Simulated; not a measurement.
## Simulated STM of Au(110)-(1x2)-Si, longbridge site

Wanted: filled- and empty-state images of Au(110)-(1x2)-Si, longbridge site.

Main program and level: unnamed code; plane-wave DFT, r2SCAN, built-in PAW, in the first sound run; inputs show where later runs differ.

### 1. The starting structure

The cell holds 11 atoms: 10 Au and 1 Si. Its edges and angles: a = 8.160 Å, b = 2.885 Å, c = 24.248 Å, α = 90.0°, β = 90.0°, γ = 90.0°. Vacuum lies along c.

### 2. Relaxation

The structure is relaxed first, because levels and dipoles at a surface follow the positions of the outer atoms.

Input file input.yaml:

```yaml
crystal:
  lattice:
    - [8.16, 0.0, 0.0]
    - [0.0, 2.8849956672, 0.0]
    - [0.0, 0.0, 24.2476029208]
  atoms:
    - { symbol: Au, position: [0.0, 0.0, 0.3505501153] }
    - { symbol: Au, position: [0.5, 0.0, 0.3505501153] }
    - { symbol: Au, position: [0.25, 0.5, 0.4100404426] }
    - { symbol: Au, position: [0.75, 0.5, 0.4100404426] }
    - { symbol: Au, position: [0.0, 0.0, 0.4695307699] }
    - { symbol: Au, position: [0.5, 0.0, 0.4695307699] }
    - { symbol: Au, position: [0.25, 0.5, 0.5290210972] }
    - { symbol: Au, position: [0.75, 0.5, 0.5290210972] }
    - { symbol: Au, position: [0.0, 0.0, 0.5885114245] }
    - { symbol: Au, position: [0.5, 0.0, 0.5885114245] }
    - { symbol: Si, position: [0.25, 0.0, 0.6494498847] }
kpoints:
  mp_grid: { grid: [4, 10, 1] }
hamiltonian:
  xc: r2scan
scf:
  occupations: { method: fermi_dirac, width: 0.1 }
  convergence: { dr2_threshold: 1.0e-08 }
efield:
  axis: 3
  dipole_correction: true
  ramp_position: 0.97
  ramp_width: 0.06
relax:
  f_tol: 0.015
  max_steps: 90
  constraints: [{ sites: [0, 1, 2, 3] }]
output:
  write_potential: true
  write_density: true
  volumetric_format: npy
```

Command:

```bash
> dft run input.yaml --threads 8 --pin off --max-ram 12288MiB --backend cpu --events-out ev --progress --plain --runs-dir out
```

Numbers of over 12 decimals in the logs are rounded to 6 here.

The program printed:

```text
Engine: dft, aarch64-unknown-linux-gnu
Pseudopotentials: kind: paw
Pseudopotential: Au, paw, valence charge 19, recommended cutoff 500 eV (meta_gga), Au.paw
Pseudopotential: Si, paw, valence charge 4, recommended cutoff 500 eV (meta_gga), Si.paw
Functional definition: r2SCAN
  parameter k0 = 0.174
  parameter k1 = 0.065
  parameter a1 = 4.9479
  exchange = r2scan_x(k0 = k0, k1 = k1, a1 = a1)
  correlation = r2scan_c
Crystal: 11 atoms, lattice volume = 570.827 Å³
Basis set: ecut = 500 eV, 14519 PW (Γ), exchange–correlation on 240×96×720 points (64 copies of the dense FFT grid, shifted against one another)
Bands: 117, of which v1, the nominal top of the filled ones, is band 97 counted from 1 (96 counted from 0)
Symmetry: 4 space group operations
Space group: Pmm2 (ITA 25), of the structure as read, at distance tolerance 8.3e-5 Å
k-points: 18 of 40
Non-local potential: Au, projectors of the file, l = 0: 3, l = 1: 2, l = 2: 2, l = 3: 1
Non-local potential: Si, projectors of the file, l = 0: 2, l = 1: 2, l = 2: 2
PAW form: soft (Blöchl's): semilocal exchange-correlation on the pseudo side does not see the compensation charge
PAW frozen core: Au, regenerated for the run's functional (the file was generated under x = pbe(κ = 0.804, μ = 0.219515), c = pbe(β = 0.066725))
PAW frozen core: Si, regenerated for the run's functional (the file was generated under x = pbe(κ = 0.804, μ = 0.219515), c = pbe(β = 0.066725))
PAW one-centre angular grid: Au, 590 points (default); XC on 160 Gauss nodes
PAW one-centre angular grid: Si, 302 points (default); XC on 160 Gauss nodes
Initial density: superposition of atomic densities (neutral atoms: chi_scale 0, normalization atom), corrected by the library's trained network
Initial wavefunctions: pseudopotential atomic-orbital guess
Functional: x = r2scan, c = r2scan; τ floored in thin density (d = 2e-4 eV/Å³)
SCF iter   1: F=—  HF=-132270.657501 eV  |F-HF|=—  |Δ(HF+E_count)|=         —  Δρ=8.34e-3  dr2=5.23e-1  dr2_τ=4.44e-2  ethr=1.77e-3  p=-0.003 e·Å  D=-8.47e-4 V/Å  ΔV_dip=0.02 eV  dr2_dipole=4.40e-2  V_vac-E_F(+/−)=4.83/4.81 eV  ⟨swp⟩=7.9  Hψ=9047  notcnv=0  defer=70
efield: sawtooth ramp at fractional position 0.9700 (set: `efield.ramp_position`, or a place that a band, a saddle search or an elastic batch's reference lends), width 0.0600; the density the first Hamiltonian is built on has a dipole p = -0.003 e·Å; the dipole correction subtracts the counter field D = -8.47e-4 V/Å, which shifts the + side's vacuum level by +0.02 eV against the − side's; the planar-averaged density in the ramp window peaks in size at 1.9e-5 e/Å³
preconditioner: auto → LDOS  [metal: Δε(μ)=0.078 eV  Ē_g=8.958 eV  σ=0.100 eV  W_gap=0.19  n_scr=86 (ndim 8)  ℏωp=16.6 eV  f_vac=0.609  D(μ)=3.58/eV (n_scr^D=18)  β→1.0]
SCF iter   2: F=—  HF=-132270.766243 eV  |F-HF|=—  |Δ(HF+E_count)|=   1.09e-1  Δρ=9.23e-3  dr2=4.83e-1  dr2_τ=6.13e-2  ethr=2.70e-4  p=0.013 e·Å  D=4.20e-3 V/Å  ΔV_dip=-0.10 eV  dr2_dipole=8.00e-3  V_vac-E_F(+/−)=4.80/4.90 eV  ⟨swp⟩=2.9  Hψ=4837  notcnv=0  defer=161
SCF iter   3: F=—  HF=-132270.626898 eV  |F-HF|=—  |Δ(HF+E_count)|=   1.39e-1  Δρ=7.95e-4  dr2=2.80e-3  dr2_τ=3.67e-4  ethr=2.49e-4  p=0.012 e·Å  D=3.93e-3 V/Å  ΔV_dip=-0.10 eV  dr2_dipole=5.84e-9  V_vac-E_F(+/−)=4.83/4.93 eV  ⟨swp⟩=2.0  Hψ=3151  notcnv=0  defer=161
SCF iter   4: F=—  HF=-132270.628184 eV  |F-HF|=—  |Δ(HF+E_count)|=   1.29e-3  Δρ=2.82e-4  dr2=9.61e-4  dr2_τ=5.20e-5  ethr=1.44e-6  p=0.013 e·Å  D=4.23e-3 V/Å  ΔV_dip=-0.10 eV  dr2_dipole=6.61e-7  V_vac-E_F(+/−)=4.86/4.96 eV  ⟨swp⟩=2.9  Hψ=4610  notcnv=0  defer=159
SCF iter   5: F=—  HF=-132270.628017 eV  |F-HF|=—  |Δ(HF+E_count)|=   1.67e-4  Δρ=1.09e-4  dr2=6.87e-5  dr2_τ=6.17e-6  ethr=4.95e-7  p=0.012 e·Å  D=3.89e-3 V/Å  ΔV_dip=-0.09 eV  dr2_dipole=2.65e-9  V_vac-E_F(+/−)=4.86/4.95 eV  ⟨swp⟩=2.0  Hψ=2973  notcnv=0  defer=159
SCF iter   6: F=—  HF=-132270.628024 eV  |F-HF|=—  |Δ(HF+E_count)|=   7.49e-6  Δρ=2.51e-5  dr2=3.90e-6  dr2_τ=3.98e-7  ethr=3.54e-8  p=0.012 e·Å  D=3.87e-3 V/Å  ΔV_dip=-0.09 eV  dr2_dipole=3.03e-7  V_vac-E_F(+/−)=4.86/4.95 eV  ⟨swp⟩=2.7  Hψ=3401  notcnv=0  defer=159
SCF iter   7: F=—  HF=-132270.627958 eV  |F-HF|=—  |Δ(HF+E_count)|=   6.59e-5  Δρ=8.48e-6  dr2=7.27e-7  dr2_τ=6.49e-8  ethr=2.01e-9  p=0.012 e·Å  D=3.80e-3 V/Å  ΔV_dip=-0.09 eV  dr2_dipole=6.35e-8  V_vac-E_F(+/−)=4.86/4.95 eV  ⟨swp⟩=2.8  Hψ=3983  notcnv=0  defer=159
SCF iter   8: F=—  HF=-132270.627959 eV  |F-HF|=—  |Δ(HF+E_count)|=   1.37e-7  Δρ=2.50e-6  dr2=3.40e-8  dr2_τ=2.40e-9  ethr=3.75e-10  p=0.012 e·Å  D=3.80e-3 V/Å  ΔV_dip=-0.09 eV  dr2_dipole=1.03e-9  V_vac-E_F(+/−)=4.86/4.95 eV  ⟨swp⟩=2.0  Hψ=2980  notcnv=0  defer=159
SCF iter   9: F=-132270.627959 eV  HF=-132270.627959 eV  |F-HF|=5.53e-10  |Δ(HF+E_count)|=   3.50e-8  Δρ=8.45e-7  dr2=5.59e-9  dr2_τ=5.95e-10  ethr=5.15e-12  p=0.012 e·Å  D=3.79e-3 V/Å  ΔV_dip=-0.09 eV  dr2_dipole=5.16e-12  V_vac-E_F(+/−)=4.86/4.95 eV  ⟨swp⟩=10.3  Hψ=14854  notcnv=0
SCF 1 converged in 9 iterations: F = -132270.627959 eV  dr2 = 5.59e-9
  greatest PAW one-centre occupation: 1.003 electrons in one spin orbital (limit 2), on the Au atom at site 8 (counted from 0), in its partial waves of l = 0
relax step   1: F+E_penalty+E_count = -132270.62795855 eV  Δ(F+E_penalty+E_count) = +0.000e0 eV  max|allowed force component| = 6.883e-1 eV/Å  Δτ_max = 0.0000 Å  (9 SCF iters, accepted)
Initial density: handed on by an earlier stage of this run
Initial wavefunctions: those handed on with the density
iter 1 solved again at ethr=5.46e-5 eV; its pass at ethr=3.10e-3 eV (dr2=1.06e-1 eV) is discarded
SCF iter   1: F=—  HF=-132268.855140 eV  |F-HF|=—  |Δ(HF+E_count)|=         —  Δρ=4.05e-3  dr2=9.34e-2  dr2_τ=1.34e1  ethr=5.46e-5  p=0.012 e·Å  D=3.79e-3 V/Å  ΔV_dip=-0.09 eV  dr2_dipole=1.18e-3  V_vac-E_F(+/−)=4.84/4.93 eV  ⟨swp⟩=2.0  Hψ=8568  notcnv=0  defer=149
efield: sawtooth ramp at fractional position 0.9700 (set: `efield.ramp_position`, or a place that a band, a saddle search or an elastic batch's reference lends), width 0.0600; the density the first Hamiltonian is built on has a dipole p = 0.012 e·Å; the dipole correction subtracts the counter field D = 3.79e-3 V/Å, which shifts the + side's vacuum level by -0.09 eV against the − side's; the planar-averaged density in the ramp window peaks in size at 5.1e-6 e/Å³
preconditioner: auto → LDOS  [metal: Δε(μ)=0.054 eV  Ē_g=8.819 eV  σ=0.100 eV  W_gap=0.13  n_scr=86 (ndim 8)  ℏωp=16.6 eV  f_vac=0.606  D(μ)=3.42/eV (n_scr^D=18)  β→1.0]
[...]
SCF iter   8: F=-132270.826068 eV  HF=-132270.826068 eV  |F-HF|=3.49e-10  |Δ(HF+E_count)|=   1.17e-8  Δρ=5.81e-7  dr2=3.81e-9  dr2_τ=2.49e-10  ethr=5.15e-12  p=0.007 e·Å  D=2.18e-3 V/Å  ΔV_dip=-0.05 eV  dr2_dipole=5.37e-10  V_vac-E_F(+/−)=4.92/4.97 eV  ⟨swp⟩=9.9  Hψ=14307  notcnv=0
SCF 6 converged in 8 iterations: F = -132270.826068 eV  dr2 = 3.81e-9
  greatest PAW one-centre occupation: 1.003 electrons in one spin orbital (limit 2), on the Au atom at site 9 (counted from 0), in its partial waves of l = 0
relax step   6: F+E_penalty+E_count = -132270.82606783 eV  Δ(F+E_penalty+E_count) = -6.918e-4 eV  max|allowed force component| = 1.827e-3 eV/Å  Δτ_max = 0.0102 Å  (8 SCF iters, accepted)
NSCF: frozen V_eff on 18 k-points
the band table was solved once a step of the walk had ended and its energy, with any forces and stress, was formed, with the checks that follow a solve (11914 applications of the Hamiltonian). They found nothing against the state; the energy, forces and stress were not computed again (output.eigenvalues in the input reference)
iter 1 solved again at ethr=1.95e-12 eV; its pass at ethr=3.10e-3 eV (dr2=3.79e-9 eV) is discarded
SCF iter   1: F=—  HF=-132270.826068 eV  |F-HF|=—  |Δ(HF+E_count)|=         —  Δρ=5.81e-7  dr2=3.81e-9  dr2_τ=2.49e-10  ethr=1.95e-12  p=0.007 e·Å  D=2.18e-3 V/Å  ΔV_dip=-0.05 eV  dr2_dipole=5.37e-10  V_vac-E_F(+/−)=4.92/4.97 eV  ⟨swp⟩=2.1  Hψ=7451  notcnv=0
efield: sawtooth ramp at fractional position 0.9700 (kept from the solve that this one continues, or follows in the run), width 0.0600; the density the first Hamiltonian is built on has a dipole p = 0.007 e·Å; the dipole correction subtracts the counter field D = 2.18e-3 V/Å, which shifts the + side's vacuum level by -0.05 eV against the − side's; the planar-averaged density in the ramp window peaks in size at 2.3e-5 e/Å³
preconditioner: auto → LDOS  [metal: Δε(μ)=0.060 eV  Ē_g=8.790 eV  σ=0.100 eV  W_gap=0.15  n_scr=86 (ndim 8)  ℏωp=16.6 eV  f_vac=0.604  D(μ)=3.29/eV (n_scr^D=16)  β→1.0]
iter 2 met the thresholds in force, and the SCF goes on: an eigenvalue changes by 4.55 meV, over its tolerance of 3.16 meV (output.eigenvalues, Limitations)
SCF iter   2: F=-132270.826068 eV  HF=-132270.826068 eV  |F-HF|=1.66e-9  |Δ(HF+E_count)|=   2.74e-9  Δρ=5.12e-7  dr2=3.37e-9  dr2_τ=1.72e-10  ethr=1.95e-12  p=0.007 e·Å  D=2.18e-3 V/Å  ΔV_dip=-0.05 eV  dr2_dipole=1.10e-10  V_vac-E_F(+/−)=4.92/4.97 eV  ⟨swp⟩=9.2  Hψ=13700  notcnv=0
iter 3 met the thresholds in force, and the SCF goes on: an eigenvalue changes by 3.41 meV, over its tolerance of 3.16 meV (output.eigenvalues, Limitations)
SCF iter   3: F=-132270.826068 eV  HF=-132270.826068 eV  |F-HF|=9.90e-10  |Δ(HF+E_count)|=  4.66e-10  Δρ=1.32e-7  dr2=1.84e-10  dr2_τ=1.41e-11  ethr=1.74e-12  p=0.007 e·Å  D=2.18e-3 V/Å  ΔV_dip=-0.05 eV  dr2_dipole=5.09e-12  V_vac-E_F(+/−)=4.92/4.97 eV  ⟨swp⟩=6.9  Hψ=13170  notcnv=0
Mixer restart at iter 3: flushing history
SCF iter   4: F=-132270.826068 eV  HF=-132270.826068 eV  |F-HF|=1.17e-8  |Δ(HF+E_count)|=   1.57e-9  Δρ=2.43e-7  dr2=8.13e-9  dr2_τ=2.81e-11  ethr=1.00e-12  p=0.007 e·Å  D=2.19e-3 V/Å  ΔV_dip=-0.05 eV  dr2_dipole=3.35e-9  V_vac-E_F(+/−)=4.92/4.97 eV  ⟨swp⟩=7.4  Hψ=13201  notcnv=0
SCF 7 converged in 4 iterations: F = -132270.826068 eV  dr2 = 8.13e-9
NSCF: frozen V_eff on 18 k-points
the band table was solved once a step of the walk had ended and its energy, with any forces and stress, was formed, with the checks that follow a solve (9212 applications of the Hamiltonian). They found nothing against the state; the energy, forces and stress were not computed again (output.eigenvalues in the input reference)
WARN: The output density's exchange-correlation potential varies sharply where the density is thin. Do not read a vacuum level from v_tot or v_xc, or from such a field of the output density. On a cell that repeats whose density bears no net charge and no dipole along the vacuum's axis use v_es (v_loc + v_h of the components); under efield.dipole_correction with no amplitude use v_es + v_field, which holds any externa [...]
SCF converged after 4 iterations
an eigenvalue changed by more than its tolerance at an iteration that met the thresholds in force, so the SCF went on 2 times, its first undamped step at iteration 3: the last check found none over its tolerance
Free energy (F): -132270.826068 eV
Harris-Foulkes:  -132270.826068 eV  (|F-HF|=1.17e-8)
Internal energy: -132270.716861 eV  (E = F + TS)
E sigma→0 (E₀):  -132270.771464 eV
Entropy (-TS):   -0.109207 eV (-9.928 meV/atom)
Fermi energy:    3.001153 eV
Dipole field:    D = 0.002140 V/Å  (p = 0.006750 e·Å, saw-weighted, corrected)
Work function:   Φ+ = 4.9166 eV   Φ− = 4.9685 eV
Levels:          The Fermi level and band energies are counted from a zero that moves with the ramp; work functions are not
--- Per-component energies (eV) ---
  E_band       = -5533.972861
  E_kinetic    = 6086.089553
  E_local      = -291910.435631  (includes V_loc(G=0)·N_el)
  E_nonlocal   = 783.158979
  E_hartree    = 143080.263603
  E_xc         = -2224.532906
  E_vxc        = -3108.414845  (∫ρ·V_xc dr)
  E_paw        = -97832.146114  (= ΣΔE_a)
  E_vpaw       = -3757.988726  (= ΣTr[D̂ρ^β])
  E_aug_tail   = 0.007203  (compensation charges beyond the density's cutoff)
  E_vtau       = 212.847064  (kinetic-family band-sum trace: ∫τ·v_τ [+ j·A + Jᵃ·Aᵃ] dr)
  E_efield     = 0.000007  (sawtooth field / dipole correction)
  E_vefield    = 0.232336  (∫n·V_field dr)
  E_ewald      = 109748.718114
  E_core_change = -1.839670  (= ΣΔE_core)
  E_smearing   = -0.109207  (= −TS)
  E_closure    = -0.000000  (closes the sum)
  Σ components = -132270.826068   (vs F -132270.826068, Δ=0.00e0)
--- Forces (eV/Å), atoms counted from 1 ---
  atom   1  Au     0.04505099     0.00000000     0.36309545
  atom   2  Au    -0.04505099     0.00000000     0.36309545
  atom   3  Au     0.00000000     0.00000000    -0.35066499
  atom   4  Au     0.00000000     0.00000000    -0.37995598
  atom   5  Au    -0.00097410     0.00000000    -0.00063062
  atom   6  Au     0.00097410     0.00000000    -0.00063062
  atom   7  Au     0.00000000     0.00000000     0.00108555
  atom   8  Au     0.00000000     0.00000000     0.00022931
  atom   9  Au    -0.00061069     0.00000000     0.00183426
  atom  10  Au     0.00061069     0.00000000     0.00183426
  atom  11  Si     0.00000000     0.00000000     0.00065575
  max |Σ_I F_I| component: 5.22e-5 eV/Å
--- Band table (eV; the first three rows and the last of 18) ---
  k-point 0: bands = [... 93 lower, 0.9361, 1.0169, 1.1454, 1.2935, 1.5541, 1.8697, 2.6636, 3.4469, ... 16 higher]
  k-point 1: bands = [... 93 lower, 0.8664, 0.9762, 1.2972, 1.5326, 1.9098, 2.3638, 3.3443, 3.7068, ... 16 higher]
  k-point 2: bands = [... 93 lower, 1.1093, 1.2979, 1.7565, 1.9012, 2.6220, 3.1355, 4.1947, 4.6513, ... 16 higher]
  k-point 17: bands = [... 93 lower, 3.2653, 3.2711, 3.4700, 4.0708, 4.5099, 4.5343, 4.6019, 5.0344, ... 16 higher]
--- Relaxed structure (6 steps of the walk, 6 accepted, 0 SCFs on fresh bases) ---
  F+E_penalty+E_count = -132270.82606783 eV   max|allowed force component| = 1.827e-3 eV/Å
  atoms:
    - { symbol: Au, position: [0.0, 0.0, 0.3505501153] }
    - { symbol: Au, position: [0.5, 0.0, 0.3505501153] }
    - { symbol: Au, position: [0.25, 0.5, 0.410040] }
    - { symbol: Au, position: [0.75, 0.5, 0.410040] }
    - { symbol: Au, position: [-0.00903917, 0.0, 0.473107] }
    - { symbol: Au, position: [0.509039, 0.0, 0.473107] }
    - { symbol: Au, position: [0.25, 0.5, 0.528411] }
    - { symbol: Au, position: [0.75, 0.5, 0.541929] }
    - { symbol: Au, position: [0.00594927, 0.0, 0.597313] }
    - { symbol: Au, position: [0.494051, 0.0, 0.597313] }
    - { symbol: Si, position: [0.25, 0.0, 0.651784] }
```

Elapsed: 7 min, on 8 threads of Arm Neoverse N1, shared host; peak memory 4.7 GiB.

Relaxation path:

| step | energy less that of the first step (eV) | largest force component (eV/Å) |
| --- | --- | --- |
| 1 | 0.0000 | 0.6883 |
| 2 | -0.1687 | 0.2315 |
| 3 | -0.1931 | 0.0861 |
| 4 | -0.1974 | 0.0408 |
| 5 | -0.1974 | 0.0389 |
| 6 | -0.1981 | 0.0018 |

Forces are held to the 4 operations that the run works with; a distortion that breaks them can't arise in this run.

The atoms that moved most (Å):

| atom | dx | dy | dz | length |
| --- | --- | --- | --- | --- |
| Au8 | 0.000 | 0.000 | 0.313 | 0.313 |
| Au9 | 0.049 | 0.000 | 0.213 | 0.219 |
| Au10 | -0.049 | 0.000 | 0.213 | 0.219 |
| Au5 | -0.074 | 0.000 | 0.087 | 0.114 |
| Au6 | 0.074 | 0.000 | 0.087 | 0.114 |
| Si11 | 0.000 | 0.000 | 0.057 | 0.057 |
| Au7 | 0.000 | 0.000 | -0.015 | 0.015 |

Numbers from this step:

| Item | Value |
| --- | --- |
| energy at zero smearing | -132270.7715 eV |
| work function, upper face | 4.917 eV |
| work function, lower face | 4.968 eV |
| dipole along the normal | 0.006750 e·Å |
| step between the vacuum levels | -0.05188 eV |

The relaxation took 6 steps and lowered the energy by 0.20 eV; the largest force on the free atoms ends at 0.0018 eV/Å.

The work function of the upper face is 4.92 eV.

[end of part 1 of 3]

[Logs are printed without paths, hosts, clocks, repeated set-up lines and the standing remarks that a program may print on its own settings, such as how far it seeks lower states.]

[Hosts, paths, dates, database ids (printed as entryN), source tags and the programs' standing remarks are cut or masked in the printed files.]
